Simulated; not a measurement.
# BiCl3 monolayer in a perpendicular field, part 3 of 3

Wanted: the out-of-plane response of the BiCl3 monolayer. A positive field points along +c.

Plane-wave DFT, PBE-D4, built-in PAW (the session's first sound run).

So far. Step 7 (Single point, field 0.2 V/Å): The dipole is 0.196 e·Å, and the gap 3.415 eV. Step 8 (Atoms held, field 0.3 V/Å): The dipole is 0.294 e·Å, and the gap 3.414 eV.

### 9. Response, atoms held

This step: plane-wave DFT, PBE-D4, built-in PAW; response to a field along the normal, atoms held.

The dipoles give the slope, and the difference of two potentials shows where the field is screened.

Numbers from this step:

```
equivalent conductor thickness p/(ε₀AE) : 4.230 Å
distance between the outer atoms        : 3.110 Å
```

Dipole of the cell against applied field:

| applied field (V/Å) | dipole of the cell (e·Å) |
| --- | --- |
| -0.050 | -0.0490 |
| 0.000 | 0 |
| 0.050 | 0.0490 |
| 0.100 | 0.0979 |
| 0.200 | 0.196 |
| 0.300 | 0.294 |

Local field over the applied field, running mean. From the potentials at -0.05 and 0.05 V/Å; running mean over 2.5 Å. Local field over applied field against z:

z (Å), local field over applied field and a bar from the least value:
```
     4.10      1.000 ##############################
     4.54      1.000 ##############################
     4.98      0.999 ##############################
     5.42      0.997 ##############################
     5.86      0.990 ##############################
     6.30      0.973 #############################
     6.74      0.931 ############################
     7.18      0.847 #########################
     7.62      0.724 ####################
     8.06      0.582 ###############
     8.50      0.437 ##########
     8.94      0.310 ######
     9.38      0.220 ##
     9.82      0.172 #
    10.26      0.151 
    10.85      0.151 
    11.29      0.172 #
    11.73      0.220 ##
    12.17      0.310 ######
    12.61      0.437 ##########
    13.05      0.582 ###############
    13.49      0.724 ####################
    13.93      0.847 #########################
    14.37      0.931 ############################
    14.81      0.973 #############################
    15.25      0.990 ##############################
    15.69      0.997 ##############################
    16.13      0.999 ##############################
    16.57      1.000 ##############################
    17.01      1.000 ##############################
```

Electrons, planar mean, per unit field. Induced electron density against z:

| z (Å) | induced electron density (e/Å³ per V/Å) |
| --- | --- |
| 4.10 | 3.1e-7 |
| 4.54 | 1.0e-6 |
| 4.98 | 3.5e-6 |
| 5.42 | 1.2e-5 |
| 5.86 | 3.7e-5 |
| 6.30 | 1.1e-4 |
| 6.74 | 3.2e-4 |
| 7.18 | 8.4e-4 |
| 7.62 | 0.00196 |
| 8.06 | 0.00330 |
| 8.50 | 0.00266 |
| 8.94 | 0.00134 |
| 9.38 | 5.3e-4 |
| 9.82 | -4.0e-4 |
| 10.26 | -5.5e-4 |
| 10.85 | 5.5e-4 |
| 11.29 | 4.0e-4 |
| 11.73 | -5.3e-4 |
| 12.17 | -0.00134 |
| 12.61 | -0.00266 |
| 13.05 | -0.00330 |
| 13.49 | -0.00196 |
| 13.93 | -8.4e-4 |
| 14.37 | -3.2e-4 |
| 14.81 | -1.1e-4 |
| 15.25 | -3.7e-5 |
| 15.69 | -1.2e-5 |
| 16.13 | -3.5e-6 |
| 16.57 | -1.0e-6 |
| 17.01 | -3.1e-7 |

The smaller of the gaps on the path and on the k-mesh, counted as 0 under 0.03 eV; in a wide-gap layer a fall can come from a state in the tilted vacuum. The gap stays at 3.42 eV for applied field from -0.05 to 0.3 V/Å.

By hand: between -0.05 and 0.05 V/Å the dipole changes by 0.09794 e·Å, a slope of 0.9794 e·Å²/V. A perfect conductor of thickness t has p = ε₀AEt, so t = 180.95 × 0.9794 / 41.895 = 4.23 Å (e/ε₀ = 180.95 V·Å, A in Å²).

The induced dipole is that of a conductor 4.23 Å thick.

### 10. With spin-orbit coupling, k-mesh 6×6×1

This step: plane-wave DFT, PBE, fully relativistic PAW with spin-orbit coupling.

Heavy atoms split their bands by spin-orbit coupling, so this run uses fully relativistic files and two-component states.

Contents of input.yaml:

```yaml
crystal:
  lattice:
    - [6.955296637, 0.0, 0.0]
    - [-3.4776483185, 6.0234635785, 0.0]
    - [0.0, 0.0, 21.1099282099]
  atoms:
    - { symbol: Cl, position: [0.6480442067, 0.0, 0.4263396782] }
    - { symbol: Cl, position: [0.0, 0.6480442067, 0.4263396782] }
    - { symbol: Cl, position: [0.3519557933, 0.3519557933, 0.4263396782] }
    - { symbol: Bi, position: [0.3333333333, 0.6666666667, 0.5] }
    - { symbol: Bi, position: [0.6666666667, 0.3333333333, 0.5] }
    - { symbol: Cl, position: [0.3519557933, 0.0, 0.5736603218] }
    - { symbol: Cl, position: [0.0, 0.3519557933, 0.5736603218] }
    - { symbol: Cl, position: [0.6480442067, 0.6480442067, 0.5736603218] }
kpoints:
  mp_grid: { grid: [6, 6, 1] }
  band_path:
    path: [[0, 0, 0], [0.5, 0, 0], [0.33333333, 0.33333333, 0], [0, 0, 0]]
    npoints: 16
hamiltonian:
  xc: pbe
  pseudopotentials: { kind: paw_fr }
magnetization:
  noncollinear: true
  spin_orbit: true
scf:
  occupations: { method: fermi_dirac, width: 0.05 }
  convergence: { dr2_threshold: 1.0e-09 }
efield:
  axis: 3
  dipole_correction: true
  ramp_position: 0.97
  ramp_width: 0.06
  amplitude: 0
output:
  write_potential: true
  write_density: true
  volumetric_format: npy
```

On the command line:

```sh
> dft run input.yaml --threads 4 --pin off --max-ram 6144MiB --backend cpu --events-out ev --progress --plain --runs-dir out
```

Numbers of over 12 decimals in the logs are rounded to 6 here.

Log:

```text
[...]
non-collinear run that drives no moment, with spin-orbit: no starting moment large enough to seed its density (crystal.atoms[].spin), no starting occupations that ask for one, no magnetisation constraint and no magnetic field, so the semilocal B_xc is pinned to zero
Crystal: 8 atoms, lattice volume = 884.400 Å³
Basis set: ecut = 420 eV, 17357 PW (Γ)
Bands: 88, of which v1, the nominal top of the filled ones, is band 72 counted from 1 (71 counted from 0)
Symmetry: 6 space group operations + 6 with time reversal
k-points: 7 of 36 (time reversal used)
Projection manifold: j_resolved (fully-relativistic pseudo-atomic orbitals)
[...]
SCF iter   1: F=—  HF=-31363.096135 eV  |F-HF|=—  |Δ(HF+E_count)|=         —  Δρ=1.79e-2  dr2=7.20e0  dr2_m=0.00e0 (ungated)  ethr=3.10e-3  |M|=0.00e0 ∫|m|=0.00e0 μB  |m|>n=0.0e0 m-floor=0.0e0 τ_xc=0.0e0  β_m=0.30  p=0.000 e·Å  D=8.45e-15 V/Å  ΔV_dip=-0.00 eV  dr2_dipole=1.18e-8  V_vac-E_F(+/−)=5.98/5.98 eV  ⟨swp⟩=8.4  Hψ=3047  notcnv=0  defer=21
[...]
spin=Noncollinear: Resta preconditioning applied to the charge; magnetization (m_x, m_y, m_z) channels mix plain (no charge-response kernel on spin).
SCF iter   2: F=—  HF=-31361.246929 eV  |F-HF|=—  |Δ(HF+E_count)|=    1.85e0  Δρ=8.65e-3  dr2=1.16e0  dr2_m=0.00e0 (ungated)  ethr=3.10e-3  |M|=0.00e0 ∫|m|=0.00e0 μB  |m|>n=0.0e0 m-floor=0.0e0 τ_xc=0.0e0  β_m=0.39  p=0.000 e·Å  D=1.29e-5 V/Å  ΔV_dip=-0.00 eV  dr2_dipole=1.43e-8  V_vac-E_F(+/−)=6.26/6.26 eV  ⟨swp⟩=3.0  Hψ=1030  notcnv=0  defer=84
[...]
SCF iter  10: F=-31360.990868 eV  HF=-31360.990868 eV  |F-HF|=4.00e-10  |Δ(HF+E_count)|=   1.55e-8  Δρ=2.32e-7  dr2=4.69e-10  dr2_m=0.00e0 (ungated)  ethr=1.39e-12  |M|=0.00e0 ∫|m|=0.00e0 μB  |m|>n=0.0e0 m-floor=0.0e0 τ_xc=0.0e0  p=0.000 e·Å  D=2.07e-7 V/Å  ΔV_dip=-0.00 eV  dr2_dipole=5.87e-12  V_vac-E_F(+/−)=6.36/6.36 eV  ⟨swp⟩=18.0  Hψ=3634  notcnv=0
SCF 1 converged in 10 iterations: F = -31360.990868 eV  dr2 = 4.69e-10
[...]
SCF converged after 10 iterations
Magnetization: |M| = 0.0000 μB,  M = (+0.0000, +0.0000, +0.0000) μB
Absolute magnetization: 0.0000 μB (∫|m|)
  site 0: m = (+0.0000, +0.0000, +0.0000) μB, |m| = 0.0000 μB  (R = 1.13 Å)
  site 1: m = (+0.0000, +0.0000, +0.0000) μB, |m| = 0.0000 μB  (R = 1.13 Å)
  site 2: m = (+0.0000, +0.0000, +0.0000) μB, |m| = 0.0000 μB  (R = 1.13 Å)
  site 3: m = (+0.0000, +0.0000, +0.0000) μB, |m| = 0.0000 μB  (R = 1.13 Å)
  site 4: m = (+0.0000, +0.0000, +0.0000) μB, |m| = 0.0000 μB  (R = 1.13 Å)
  site 5: m = (+0.0000, +0.0000, +0.0000) μB, |m| = 0.0000 μB  (R = 1.13 Å)
  site 6: m = (+0.0000, +0.0000, +0.0000) μB, |m| = 0.0000 μB  (R = 1.13 Å)
  site 7: m = (+0.0000, +0.0000, +0.0000) μB, |m| = 0.0000 μB  (R = 1.13 Å)
Free energy (F): -31360.990868 eV
[...]
Internal energy: -31360.990868 eV  (E = F + TS)
E sigma→0 (E₀):  -31360.990868 eV
Fermi energy:    -3.608477 eV
Dipole field:    D = -0.000001 V/Å  (p = -0.000007 e·Å, saw-weighted, corrected)
Work function:   Φ+ = 6.3562 eV   Φ− = 6.3562 eV
[...]
--- Band table (eV; the first three rows and the last of 7) ---
  k-point 0: bands = [... 68 lower, -5.1436, -5.1436, -4.9723, -4.9723, -2.3913, -2.3913, -1.3198, -1.3198, ... 12 higher]
  k-point 1: bands = [... 68 lower, -5.0589, -5.0589, -4.9706, -4.9706, -2.2996, -2.2996, -1.3962, -1.3962, ... 12 higher]
  k-point 2: bands = [... 68 lower, -5.0199, -5.0199, -4.9737, -4.9737, -2.1175, -2.1175, -1.5840, -1.5840, ... 12 higher]
  k-point 6: bands = [... 68 lower, -5.0540, -5.0540, -5.0358, -5.0358, -1.9581, -1.9581, -1.8175, -1.8175, ... 12 higher]
```

Elapsed: 6.2 min, on 4 threads of Arm Neoverse V1, shared host; peak memory 5 GiB; 25 min of CPU time.

This step gave:

| Property | Result |
| --- | --- |
| gap on the k-mesh | 2.577 eV |
| dipole along the normal | -6.56e-6 e·Å |
| gap along the path | 2.577 eV |
| smallest direct gap along the path | 2.581 eV |
| ionisation energy, upper face | 7.716 eV |
| electron affinity, upper face | 5.139 eV |
| gap, the smaller of path and mesh | 2.577 eV |

The electronic bands at the labelled points (eV, zero at the Fermi level of the run, which the smearing sets inside the gap):

| point | band 69 | band 70 | band 71 | band 72 | band 73 | band 74 | band 75 | band 76 |
| --- | --- | --- | --- | --- | --- | --- | --- | --- |
| Γ | -1.54 | -1.54 | -1.36 | -1.36 | 1.22 | 1.22 | 2.29 | 2.29 |
| halfway | -1.41 | -1.41 | -1.37 | -1.37 | 1.40 | 1.40 | 2.13 | 2.13 |
| M | -1.45 | -1.45 | -1.36 | -1.36 | 1.62 | 1.62 | 1.88 | 1.88 |
| halfway | -1.45 | -1.45 | -1.39 | -1.39 | 1.62 | 1.62 | 1.84 | 1.84 |
| K | -1.45 | -1.45 | -1.43 | -1.43 | 1.65 | 1.65 | 1.79 | 1.79 |
| halfway | -1.40 | -1.40 | -1.38 | -1.38 | 1.44 | 1.44 | 2.08 | 2.08 |
| Γ | -1.54 | -1.54 | -1.36 | -1.36 | 1.22 | 1.22 | 2.29 | 2.29 |

The gap is 2.58 eV, with the valence edge 7.72 eV and the conduction edge 5.14 eV under the upper vacuum level.

### 11. With spin-orbit coupling, k-mesh 6×6×1, field 0.1 V/Å

The same in a field along the normal.

Edit input.yaml of step 10 so:

```diff
@@ -16,5 +16,3 @@
   mp_grid: { grid: [6, 6, 1] }
-  band_path:
-    path: [[0, 0, 0], [0.5, 0, 0], [0.33333333, 0.33333333, 0], [0, 0, 0]]
-    npoints: 16
+  band_path: { path: [[0, 0, 0], [0.12, 0, 0]], npoints: 24 }
 hamiltonian:
@@ -31,5 +29,5 @@
   dipole_correction: true
-  ramp_position: 0.97
-  ramp_width: 0.06
-  amplitude: 0
+  ramp_position: 0.9394
+  ramp_width: 0.1213
+  amplitude: 0.1
 output:
```

Log:

```text
[...]
Crystal: 8 atoms, lattice volume = 884.400 Å³
Basis set: ecut = 420 eV, 17357 PW (Γ)
Bands: 88, of which v1, the nominal top of the filled ones, is band 72 counted from 1 (71 counted from 0)
Symmetry: 6 space group operations + 6 with time reversal
k-points: 7 of 36 (time reversal used)
[...]
k-point 1: bands = [... 68 lower, -5.0599, -5.0582, -4.9711, -4.9707, -2.3007, -2.2992, -1.3968, -1.3963, ... 12 higher]
  k-point 2: bands = [... 68 lower, -5.0206, -5.0198, -4.9741, -4.9739, -2.1187, -2.1170, -1.5848, -1.5838, ... 12 higher]
  k-point 6: bands = [... 68 lower, -5.0549, -5.0536, -5.0360, -5.0360, -1.9589, -1.9581, -1.8178, -1.8178, ... 12 higher]
[key lines of the parts left out:]
SCF converged after 10 iterations
Magnetization: |M| = 0.0000 μB,  M = (+0.0000, +0.0000, +0.0000) μB
Free energy (F): -31360.995815 eV
Fermi energy:    -3.608791 eV
Dipole field:    D = 0.020243 V/Å  (p = 0.098937 e·Å, saw-weighted, corrected)
```

Elapsed: 3.9 min, on 4 threads; peak memory 5 GiB; 16 min of CPU time.

This step gave:

```yaml
dipole_along_the_normal: 0.09894 e·Å
gap_along_the_path: 2.579 eV
```

The dipole is 0.0989 e·Å, and the gap 2.577 eV.

### 12. The same run with other settings

This step: plane-wave DFT, PBE-D4, built-in PAW, but for the change named below.

A run with a changed input: it repeats the earlier run at 0.05 V/Å with kpoints.mp_grid.grid from [12, 12, 1] to [8, 8, 1], scf.occupations.method from fermi_dirac to cold, scf.occupations.width from 0.05 to 0.15 and hamiltonian.xc from pbe to lda.

input.yaml, the sections that differ from step 11:

```yaml
kpoints:
  mp_grid: { grid: [8, 8, 1] }
  band_path:
    path: [[0, 0, 0], [0.5, 0, 0], [0.33333333, 0.33333333, 0], [0, 0, 0]]
    npoints: 16
hamiltonian:
  xc: lda
  dispersion: d4
scf:
  occupations: { method: cold, width: 0.15 }
  convergence: { dr2_threshold: 1.0e-10 }
efield:
  axis: 3
  dipole_correction: true
  ramp_position: 0.97
  ramp_width: 0.06
  amplitude: 0.05
# crystal, output: as in step 11
# magnetization: removed
```

Log:

```text
Warning: the engine holds no damping parameters fitted to this dispersion correction and functional, so the run takes those fitted to pbe (hamiltonian.dispersion, under Limitations)
[...]
Crystal: 8 atoms, lattice volume = 884.400 Å³
Basis set: ecut = 420 eV, 17357 PW (Γ)
Bands: 44, of which v1, the nominal top of the filled ones, is band 36 counted from 1 (35 counted from 0)
Symmetry: 6 space group operations
k-points: 10 of 64 (time reversal used)
[...]
SCF iter   1: F=—  HF=-30446.439913 eV  |F-HF|=—  |Δ(HF+E_count)|=         —  Δρ=1.69e-2  dr2=6.56e0  ethr=3.10e-3  p=0.054 e·Å  D=1.10e-2 V/Å  ΔV_dip=-0.23 eV  dr2_dipole=5.68e-5  V_vac-E_F(+/−)=6.16/5.44 eV  ⟨swp⟩=15.0  Hψ=2283  notcnv=0
[...]
SCF iter  11: F=-30444.397300 eV  HF=-30444.397300 eV  |F-HF|=2.18e-11  |Δ(HF+E_count)|=  5.38e-10  S|Δr|=    0.00e0  Δρ=7.45e-8  dr2=6.65e-11  ethr=1.00e-12  p=0.049 e·Å  D=1.01e-2 V/Å  ΔV_dip=-0.21 eV  dr2_dipole=6.17e-13  V_vac-E_F(+/−)=6.58/5.83 eV  ⟨swp⟩=14.3  Hψ=1858  notcnv=0
SCF 1 converged in 11 iterations: F = -30444.397300 eV  dr2 = 6.65e-11
[...]
SCF converged after 11 iterations
Stability not checked: this state was not tested for a lower state beside it, because cold or Methfessel-Paxton smearing, or corrected tetrahedra, fill the levels in a way that the test cannot read (fill_not_monotonic; see scf.lower_state_search)
Free energy (F): -30444.397300 eV
[...]
Internal energy: -30444.397300 eV  (E = F + TS)
E sigma→0 (E₀):  -30444.397300 eV
Fermi energy:    -3.478538 eV
Step filling:    the computed levels leave a gap of 3.2428 eV = 21.6 smearing widths at the electron count; against every level under it full and every level over it empty, smearing changes F+E_penalty+E_count by -1.58e-53 meV and its σ→0 estimate by -5.96e-51 meV
Dipole field:    D = 0.010094 V/Å  (p = 0.049334 e·Å, saw-weighted, corrected)
Work function:   not extracted (applied field tilts the vacuum); planar V_es + V_field profile in the machine report
[...]
--- Band table (eV; the first three rows and the last of 10) ---
  k-point 0: bands = [... 32 lower, -5.8019, -5.8019, -5.3899, -5.2297, -1.9720, -0.9808, -0.9808, -0.5905, ... 4 higher]
  k-point 1: bands = [... 32 lower, -5.8104, -5.8057, -5.3261, -5.2245, -1.8813, -1.0068, -0.9840, -0.6149, ... 4 higher]
  k-point 2: bands = [... 32 lower, -5.8444, -5.8213, -5.2569, -5.2243, -1.6917, -1.0322, -1.0225, -0.6394, ... 4 higher]
  k-point 9: bands = [... 32 lower, -5.8143, -5.7911, -5.3046, -5.2804, -1.5026, -1.3996, -0.9812, -0.5926, ... 4 higher]
```

It took 36 s on 4 threads; peak memory 1.7 GiB.

| quantity | this run | earlier run | difference |
| --- | --- | --- | --- |
| dipole along the normal (e·Å) | 0.04933 | 0.04897 | 3.6e-4 |
| gap along the path (eV) | 3.243 | 3.416 | -0.17 |
| smallest direct gap along the path (eV) | 3.258 | 3.422 | -0.16 |
| gap on the k-mesh (eV) | 3.243 | 3.416 | -0.17 |

What moves beyond 0.01 in its unit (for the dipole 0.5 % and 5e-5 e·Å): gap along the path (-0.173 eV), gap on the k-mesh (-0.173 eV), smallest direct gap along the path (-0.164 eV) and dipole along the normal (+0.000362 e·Å).

The change shows in the results, which are not taken further.

### 13. A changed input

This step: plane-wave DFT, PBE-D4, built-in PAW.

An input spoilt on purpose, to show how the run answers: it repeats the earlier run at 0.05 V/Å with efield.amplitude from 0.05 to 0 and efield.dipole_correction from true to false, and scf.max_iter set to 75.

Edit input.yaml of step 12 so:

```diff
@@ -15,3 +15,3 @@
 kpoints:
-  mp_grid: { grid: [8, 8, 1] }
+  mp_grid: { grid: [12, 12, 1] }
   band_path:
@@ -20,13 +20,14 @@
 hamiltonian:
-  xc: lda
+  xc: pbe
   dispersion: d4
 scf:
-  occupations: { method: cold, width: 0.15 }
+  occupations: { method: fermi_dirac, width: 0.05 }
   convergence: { dr2_threshold: 1.0e-10 }
+  max_iter: 75
 efield:
   axis: 3
-  dipole_correction: true
+  dipole_correction: false
   ramp_position: 0.97
   ramp_width: 0.06
-  amplitude: 0.05
+  amplitude: 0
 output:
```

Log:

```text
Error: invalid value for `efield.amplitude`: is zero with dipole_correction: false — the section would apply nothing; set a non-zero amplitude, enable dipole_correction, or remove the block
```

Run time: 0.03 s. Hardware: 4 threads; peak memory 0.031 GiB.

The program refused the input before any cycle.

The program's message: “Error: invalid value for `efield.amplitude`: is zero with dipole_correction: false — the section would apply nothing; set a non-zero amplitude, enable dipole_correction, or remove the block”

The fault put into the input: a field block that applies nothing.

### 14. What came out

| Property | Result |
| --- | --- |
| gap without field | 3.42 eV |
| ionisation energy, upper face | 7.76 eV |
| electron affinity, upper face | 4.34 eV |
| equivalent conductor thickness, atoms held | 4.23 Å |

What this shows: The induced dipole equals that of a perfect conductor 4.23 Å thick, while the outer atoms lie 3.11 Å apart; an out-of-plane ε follows only once a thickness t is chosen, by 1 − 1/ε = 4.23 Å / t. The gap stays within 0.01 eV of 3.42 eV over the fields run, up to 0.3 V/Å in size. Semilocal functionals give gaps that are too small, and excitons are not included. The field series itself is without spin-orbit coupling.

[Logs are printed without paths, hosts, clocks, repeated set-up lines and the standing remarks that a program may print on its own settings, such as how far it seeks lower states.]

[Hosts, paths, dates, database ids (printed as entryN), source tags and the programs' standing remarks are cut or masked in the printed files.]

[Maps of the electrostatic potential energy from the program leave out the sawtooth potential of an applied field or a dipole correction, so their vacuum need not be flat; planar profiles and work functions include it.]
